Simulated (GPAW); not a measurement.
# 1T-NiO2 monolayer: simulated STM images

Wanted: filled- and empty-state images of 1T-NiO2 monolayer, with its work function.

Main program and level: GPAW 26.7.0; GPAW, PAW setups; layer in a repeated cell with vacuum, relaxation of atoms and in-plane cell, in the first sound run; inputs show where later runs differ.

Most raw output is cut from this account.

### Step 1. The structure

The cell holds 3 atoms: 2 O and 1 Ni. Cell: a = 2.590 Å, b = 2.590 Å, c = 15.990 Å, α = 90.0°, β = 90.0°, γ = 120.0°. Vacuum lies along c.

### Step 2. Relaxation

The atoms are relaxed first, since the surface dipole, and with it the work function, follows the positions of the outer layers.

File run.py:

```python
import json
import numpy as np
from ase import Atoms
from ase.filters import FrechetCellFilter
from ase.optimize import BFGS
from gpaw import GPAW, PW

slab = Atoms(
    ['O', 'Ni', 'O'],
    positions=[
        [1.29492, 0.74762, 7.00000],
        [0.00000, 0.00000, 7.99491],
        [-0.00000, 1.49525, 8.98982]],
    cell=[[2.58985, 0.0, 0.0], [-1.29492, 2.24287, 0.0], [0.0, 0.0, 15.9898]],
    pbc=[True, True, True])

slab.calc = GPAW(mode=PW(600), xc='PBE', kpts={'size': (12, 12, 1), 'gamma': True},
                 occupations={'name': 'fermi-dirac', 'width': 0.05}, nbands='160%',
                 convergence={'density': 1e-05}, maxiter=200,
                 symmetry={'tolerance': 1e-3}, txt='slab.txt')
result = {}
# The in-plane cell is free; stress needs a cell that repeats along all three vectors
path = []
opt = BFGS(FrechetCellFilter(slab, mask=[1, 1, 0, 0, 0, 1]), maxstep=0.2)
opt.attach(lambda: path.append((slab.get_potential_energy(), slab.positions.tolist(), slab.get_forces().tolist())))
result['relaxed'] = bool(opt.run(fmax=0.02, steps=45))
result['path'] = path
result['cell'] = slab.cell.tolist()
print('in-plane lattice', slab.cell.cellpar().round(4)[[0, 1, 5]])
energy = slab.get_potential_energy()
fermi = slab.calc.get_fermi_level()
v = slab.calc.get_electrostatic_potential().mean((0, 1)) - fermi
n = slab.calc.get_pseudo_density().mean((0, 1))
L = slab.cell[2, 2]
z = np.arange(len(v)) * L / len(v)
low, high = slab.positions[:, 2].min(), slab.positions[:, 2].max()
below, above = np.interp([low - 4.8, high + 4.8], z, v)
slopes = [np.interp(x, z, np.gradient(v, z)) for x in (low - 4.8, high + 4.8)]
eps = np.array([[slab.calc.get_eigenvalues(k, s) for k in range(len(slab.calc.get_ibz_k_points()))]
                for s in range(slab.calc.get_number_of_spins())]) - fermi
top, bottom = eps[eps < 0].max(), eps[eps > 0].min()
dipole = slab.get_dipole_moment()[2]
print(f'energy {energy:.4f} eV, Fermi level {fermi:.4f} eV, dipole {dipole:.5f} e A')
print(f'potential 4.8 A off the faces, from the Fermi level: lower {below:.4f} eV, upper {above:.4f} eV')
print(f'slope of the potential there: lower {slopes[0]:.5f}, upper {slopes[1]:.5f} eV/A')
print(f'nearest levels on the mesh: {top:.4f} and {bottom:.4f} eV')
print('magnetic moment', round(slab.get_magnetic_moment(), 3))
result.update(energy=energy, fermi=fermi, dipole=dipole, below=below, above=above, slopes=slopes, edges=[top, bottom],
              z=z.tolist(), v=v.tolist(), n=n.tolist(), positions=slab.positions.tolist(),
              forces=slab.get_forces(apply_constraint=False).tolist(), moments=slab.get_magnetic_moments().tolist())
json.dump(result, open('result.json', 'w'))
```

Launch:

```bash
$ OMP_NUM_THREADS=1 OPENBLAS_NUM_THREADS=1 python run.py
```

The job ended after 2.8 min (1 thread of Arm Neoverse V2, shared host; peak memory 0.25 GiB).

This run has no spin polarisation, although Ni can carry a moment.

This step gave:

* dipole along the normal: 2.54e-4 e·Å
* levels nearest the Fermi level on the mesh: -0.6978, 0.6715 eV from the Fermi level

The electrostatic potential energy of an electron (without an applied field's), less the Fermi level, planar mean by z:

```csv
z (Å),"electrostatic potential energy of an electron (without an applied field's), less the Fermi level, planar mean (eV)"
0.0,7.47
0.5,7.47
1.0,7.47
1.5,7.47
2.0,7.47
2.5,7.47
3.0,7.47
3.5,7.47
4.0,7.47
4.5,7.47
5.0,7.45
5.5,7.37
6.0,6.84
6.5,3.17
7.0,-11.7
7.5,-8.99
8.0,-15.5
8.5,-8.91
9.0,-11.6
9.5,3.33
10.0,6.86
10.5,7.37
11.0,7.45
11.5,7.47
12.0,7.47
12.5,7.47
13.0,7.47
13.5,7.47
14.0,7.47
14.5,7.47
15.0,7.47
15.5,7.47
```

Table of pseudo valence density, planar mean by z:

```csv
z (Å),"pseudo valence density, planar mean (e/Å³)"
4,3.5e-5
5,0.00115
6,0.0505
7,1.08
8,3.08
9,1.08
10,0.0485
11,0.00111
12,3.4e-5
```

The relaxation lowered the energy of the cell by 0.810 eV (energies extrapolated to zero smearing; the optimiser's log prints free energies). The largest force left on a free atom is 0.0021 eV/Å.

### Step 3. Plane waves, PBE

The work function is the vacuum plateau of the electrostatic potential less the Fermi level; a dipole layer lets the two faces have plateaus of their own.

This step: GPAW, PAW setups; slab in vacuum (GPAW 26.7.0).

The cell differs from the one that the last finished run ended in (c 15.990 → 15.937 Å).

File run.py:

```python
import json
import numpy as np
from ase import Atoms
from ase.dft.stm import STM
from gpaw import GPAW, PW

slab = Atoms(
    ['O', 'Ni', 'O'],
    positions=[
        [1.39939, 0.80794, 7.00000],
        [-0.00000, -0.00000, 7.96872],
        [-0.00000, 1.61588, 8.93744]],
    cell=[[2.79879, -0.0, 0.0], [-1.39939, 2.42382, 0.0], [0.0, 0.0, 15.9374]],
    pbc=[True, True, False])

slab.calc = GPAW(mode=PW(500), xc='PBE', kpts={'size': (12, 12, 1), 'gamma': True},
                 occupations={'name': 'fermi-dirac', 'width': 0.05}, nbands='160%',
                 convergence={'density': 1e-05}, maxiter=200,
                 poissonsolver={'dipolelayer': 'xy'},
                 symmetry={'tolerance': 1e-3}, txt='slab.txt')
result = {}
energy = slab.get_potential_energy()
fermi = slab.calc.get_fermi_level()
v = slab.calc.get_electrostatic_potential().mean((0, 1)) - fermi
n = slab.calc.get_pseudo_density().mean((0, 1))
L = slab.cell[2, 2]
z = np.arange(len(v)) * L / len(v)
low, high = slab.positions[:, 2].min(), slab.positions[:, 2].max()
below, above = np.interp([low - 4.8, high + 4.8], z, v)
slopes = [np.interp(x, z, np.gradient(v, z)) for x in (low - 4.8, high + 4.8)]
eps = np.array([[slab.calc.get_eigenvalues(k, s) for k in range(len(slab.calc.get_ibz_k_points()))]
                for s in range(slab.calc.get_number_of_spins())]) - fermi
top, bottom = eps[eps < 0].max(), eps[eps > 0].min()
dipole = slab.get_dipole_moment()[2]
print(f'energy {energy:.4f} eV, Fermi level {fermi:.4f} eV, dipole {dipole:.5f} e A')
print(f'potential 4.8 A off the faces, from the Fermi level: lower {below:.4f} eV, upper {above:.4f} eV')
print(f'slope of the potential there: lower {slopes[0]:.5f}, upper {slopes[1]:.5f} eV/A')
print(f'nearest levels on the mesh: {top:.4f} and {bottom:.4f} eV')
print('magnetic moment', round(slab.get_magnetic_moment(), 3))
result.update(energy=energy, fermi=fermi, dipole=dipole, below=below, above=above, slopes=slopes, edges=[top, bottom],
              z=z.tolist(), v=v.tolist(), n=n.tolist(), positions=slab.positions.tolist(),
              forces=slab.get_forces(apply_constraint=False).tolist(), moments=slab.get_magnetic_moments().tolist())

# Images need the states of the whole zone, up to time reversal
slab.calc = slab.calc.fixed_density(symmetry={'point_group': False}, txt='states.txt', nbands='250%',
                                    convergence={'bands': 'CBM+1.8'})
stm = STM(slab)
result['stm'] = []
for bias in [-2.0, -1.0, 1.5]:
    height = high + 3.5
    current = stm.get_averaged_current(bias, height)
    x, y, h = stm.scan(bias, current)
    i, f = divmod(height / L * stm.ldos.shape[2], 1)
    I = abs((1 - f) * stm.ldos[:, :, int(i)] + f * stm.ldos[:, :, int(i) + 1])
    print(f'bias {bias} V: mean current at 3.5 A {current:.4e}, corrugation {np.ptp(h):.4f} A')
    result['stm'].append(dict(bias=bias, current=current, h=(h - high).tolist(), I=I.tolist()))
json.dump(result, open('result.json', 'w'))
```

Run time: 76 s. Hardware: 1 thread; peak memory 0.36 GiB.

Numbers from this step:

```yaml
dipole_along_the_normal: 3.91e-4 e·Å
levels_nearest_the_fermi_level_on_the_mesh: -0.6926, 0.6667 eV from the Fermi level
upper_work_function: 7.465 eV
lower_work_function: 7.474 eV
corrugation_minus_2: 0.2221 Å
corrugation_minus_1: 0.2318 Å
corrugation_1p5: 0.2256 Å
upper_ionisation_energy: 8.158 eV
```

The electrostatic potential energy of an electron (without an applied field's), less the Fermi level, planar mean by z:

```csv
z (Å),"electrostatic potential energy of an electron (without an applied field's), less the Fermi level, planar mean (eV)"
0,7.47
1,7.47
2,7.47
3,7.47
4,7.47
5,7.45
6,6.77
7,-12.0
8,-15.4
9,-11.0
10,6.90
11,7.45
12,7.46
13,7.46
14,7.47
15,7.47
```

Pseudo valence density, planar mean against z:

```csv
z (Å),"pseudo valence density, planar mean (e/Å³)"
0.00,0
0.38,0
0.76,0
1.33,0
1.71,0
2.09,0
2.47,0
3.04,0
3.42,8.0e-6
3.79,2.1e-5
4.17,6.9e-5
4.74,5.0e-4
5.12,0.00201
5.50,0.00817
5.88,0.0347
6.45,0.331
6.83,0.940
7.21,1.03
7.59,1.48
8.16,2.50
8.54,1.02
8.92,1.10
9.30,0.628
9.87,0.0749
10.25,0.0167
10.62,0.00392
11.00,0.00102
11.57,1.4e-4
11.95,4.1e-5
12.33,1.2e-5
12.71,4.5e-6
13.28,0
13.66,0
14.04,0
14.42,0
14.99,0
15.37,0
15.75,0
```

Tip height over the top atom over a1 and a2. Sample bias -2 V, constant current at the mean current 3.5 Å over the top atom.

Ten even steps from '_' (3.37 Å) to '@' (3.60 Å):
```
==--____**%%@@@@@@%%**____--==
==______@@@@@@@@@@@@______====
==____@@@@##**##@@@@____==++++
****@@@@**====**@@@@**********
##%%@@##==--==##@@%%##########
##@@@@**====**@@@@##**######**
@@@@@@##**##@@@@@@__++****++__
@@@@@@@@@@@@@@@@__--++++++--__
##%%@@@@@@%%##__--++++++++--__
##**____**##**++++++++++++++**
**______**####**++++++++**####
==____==**####**++++++**####**
==--==++**####++----++####**++
======++**##**______**##**++==
========**####@@@@####**======
```
Columns: a1 from 0 to 0.933; rows upwards: a2 from 0 to 0.933.

Local density of states summed over the bias window over a1 and a2. Sample bias -2 V, constant height 3.5 Å over the top atom.

Ten even steps from '_' (2.67 × 1e-6 arbitrary) to '@' (4.02 × 1e-6 arbitrary):
```
::____::++**++++++**++::____::
..____--************--____..::
--::--++****++****++--::--====
++++****++====++****++++######
********==::==********##@@@@##
++++**++====++**++++**%%@@%%**
==++****++****++==--==****==--
==++********++==::::--==--::::
++****++****++--::--====--::--
**++----++****==--======--==**
++::__::++##%%**========**%%##
--____--##@@@@**------**@@@@##
..__..==##@@%%==::::==%%@@##==
::::::==####**--::--**####==::
::::..--++**++====++**++--..::
```
Columns: a1 from 0 to 0.933; rows upwards: a2 from 0 to 0.933.

Tip height over the top atom over a1 and a2. Sample bias -1 V, constant current at the mean current 3.5 Å over the top atom.

Ten even steps from '0' (3.36 Å) to '9' (3.59 Å):
```
551068717860155
510099999900156
500997779900566
669965569966666
789755579876776
579755797566766
019767910046640
079999700056500
589998500466400
760067645666546
600066666666666
511567765456776
555667640046766
556666600066666
555567500576555
```
Columns: a1 from 0 to 0.933; rows upwards: a2 from 0 to 0.933.

Local density of states summed over the bias window over a1 and a2. Sample bias -1 V, constant height 3.5 Å over the top atom.

Ten even steps from '0' (0.83 × 1e-6 arbitrary) to '9' (1.34 × 1e-6 arbitrary):
```
641279757972146
610389889830168
523798889732599
778976679877898
899864689988998
678866887678987
258878852357753
279999721257521
698789632477423
873378755787557
720278877777788
511589975457998
646999852258999
668988731378898
566578622687566
```
Columns: a1 from 0 to 0.933; rows upwards: a2 from 0 to 0.933.

Tip height over the top atom over a1 and a2. Sample bias 1.5 V, constant current at the mean current 3.5 Å over the top atom.

Ten even steps from '_' (3.39 Å) to '@' (3.62 Å):
```
----======**@@@@@@**======----
--====__..##@@@@##..__====----
====____--++++++--____====----
++==..--========--..==++======
++**##++==++==++##**++++====++
**@@@@++====++@@@@**++++==++++
%%@@@@++==++@@@@%%++========++
%%@@##----##@@%%==============
****..__..****++============++
++==____==++++==============++
++======++++++============++++
==============================
--------====++========++====--
--------==++++++==++++++==----
------==++++**%%%%**++++==----
```
Columns: a1 from 0 to 0.933; rows upwards: a2 from 0 to 0.933.

Local density of states summed over the bias window over a1 and a2. Sample bias 1.5 V, constant height 3.5 Å over the top atom.

Ten even steps from '0' (2.35 × 1e-6 arbitrary) to '9' (3.00 × 1e-6 arbitrary):
```
023445898544320
133235885323310
442234543224422
543335533345424
555455545556446
688555588666566
798434897544445
785335874322234
653235653222235
542245642232246
543456642222466
433444542224544
121224643346422
000246654566420
001455677655410
```
Columns: a1 from 0 to 0.933; rows upwards: a2 from 0 to 0.933.

The layer is gapped, so the Fermi level lies somewhere inside the gap, set by smearing and numerics, and these work functions are no property of the material; the band edges below the vacuum level are. The potential is flat to 0.002 eV/Å where it is read, so the vacuum is wide enough.

### Step 4. A changed run

One more run, with changed settings.

Edit run.py of step 3 so:

```diff
@@ -3,3 +3,2 @@
 from ase import Atoms
-from ase.dft.stm import STM
 from gpaw import GPAW, PW
@@ -15,5 +14,5 @@
 
-slab.calc = GPAW(mode=PW(500), xc='PBE', kpts={'size': (12, 12, 1), 'gamma': True},
+slab.calc = GPAW(mode=PW(500), xc='pbe96', kpts={'size': (12, 12, 1), 'gamma': True},
                  occupations={'name': 'fermi-dirac', 'width': 0.05}, nbands='160%',
-                 convergence={'density': 1e-05}, maxiter=200,
+                 convergence={'density': 1e-05}, maxiter=100,
                  poissonsolver={'dipolelayer': 'xy'},
@@ -42,16 +41,2 @@
               forces=slab.get_forces(apply_constraint=False).tolist(), moments=slab.get_magnetic_moments().tolist())
-
-# Images need the states of the whole zone, up to time reversal
-slab.calc = slab.calc.fixed_density(symmetry={'point_group': False}, txt='states.txt', nbands='250%',
-                                    convergence={'bands': 'CBM+1.8'})
-stm = STM(slab)
-result['stm'] = []
-for bias in [-2.0, -1.0, 1.5]:
-    height = high + 3.5
-    current = stm.get_averaged_current(bias, height)
-    x, y, h = stm.scan(bias, current)
-    i, f = divmod(height / L * stm.ldos.shape[2], 1)
-    I = abs((1 - f) * stm.ldos[:, :, int(i)] + f * stm.ldos[:, :, int(i) + 1])
-    print(f'bias {bias} V: mean current at 3.5 A {current:.4e}, corrugation {np.ptp(h):.4f} A')
-    result['stm'].append(dict(bias=bias, current=current, h=(h - high).tolist(), I=I.tolist()))
 json.dump(result, open('result.json', 'w'))
```

Wall time 0.68 s (1 thread); peak memory 0.1 GiB.

The program refused the input before any cycle.

The program's message: “NameError: Unknown functional: pbe96.”

The change that led to it: xc = "pbe96".

### Step 5. Outcome

```json
{
 "work function, upper and lower face (Fermi level placed in the gap by the smearing)": "7.465 and 7.474 eV",
 "ionisation energy from the upper face (highest filled level on the mesh)": "8.16 eV",
 "electron affinity from the upper face (lowest empty Kohn-Sham level on the mesh)": "6.80 eV",
 "dipole along the normal": "3.9e-4 e Å, near the numerical noise",
 "corrugation at -2 V": "0.222 Å as printed, 0.11 Å or less without short-wave noise",
 "corrugation at -1 V": "0.232 Å as printed, 0.078 Å or less without short-wave noise",
 "corrugation at 1.5 V": "0.226 Å as printed, 0.063 Å or less without short-wave noise"
}
```

What this shows: At -2 V, -1 V and 1.5 V GPAW's map carries short-wave noise, which can't be real at this height: without waves under 1.5 Å it spans 0.11 Å against 0.22 Å printed, 0.078 Å against 0.23 Å printed and 0.063 Å against 0.23 Å printed. The reading below uses the filtered value, which may still be too high. The corrugation at constant current is largest at -2 V, where the tip height varies by 0.11 Å over the cell. Negative sample bias images filled states, positive bias empty ones. The levels nearest the Fermi level on the mesh lie 1.36 eV apart, so the slab is gapped there: the smearing puts the Fermi level inside the gap, and from either face the ionisation energy is the work function plus 0.69 eV. Both are Kohn-Sham levels on the mesh, and semilocal gaps are too small, so the affinity tends to come out too large and the ionisation energy too small. The images are of Tersoff-Hamann type: an s-wave tip, no tip-sample forces, heights closer than in a microscope. The starting lattice was a guess from atomic radii; the relaxation moved it by 8 %. Biases count from a Fermi level whose place in the gap is arbitrary, so only their reach past the band edges has a meaning. The small printed dipole stands for a step of -10 meV from the lower to the upper face, and the probes find -8.3 meV; values this small are near the numerical noise of both. The runs had no spin polarisation, so a magnetic state, which thin layers of d-metal atoms can have, wasn't tested. The layer's cell and atoms come from the relaxation; spin-orbit coupling and temperature are left out.

[Logs are printed without paths, hosts, clocks, repeated set-up lines and the standing remarks that a program may print on its own settings, such as how far it seeks lower states.]

[Hosts, paths, dates, database ids (printed as entryN), source tags and the programs' standing remarks are cut or masked in the printed files.]
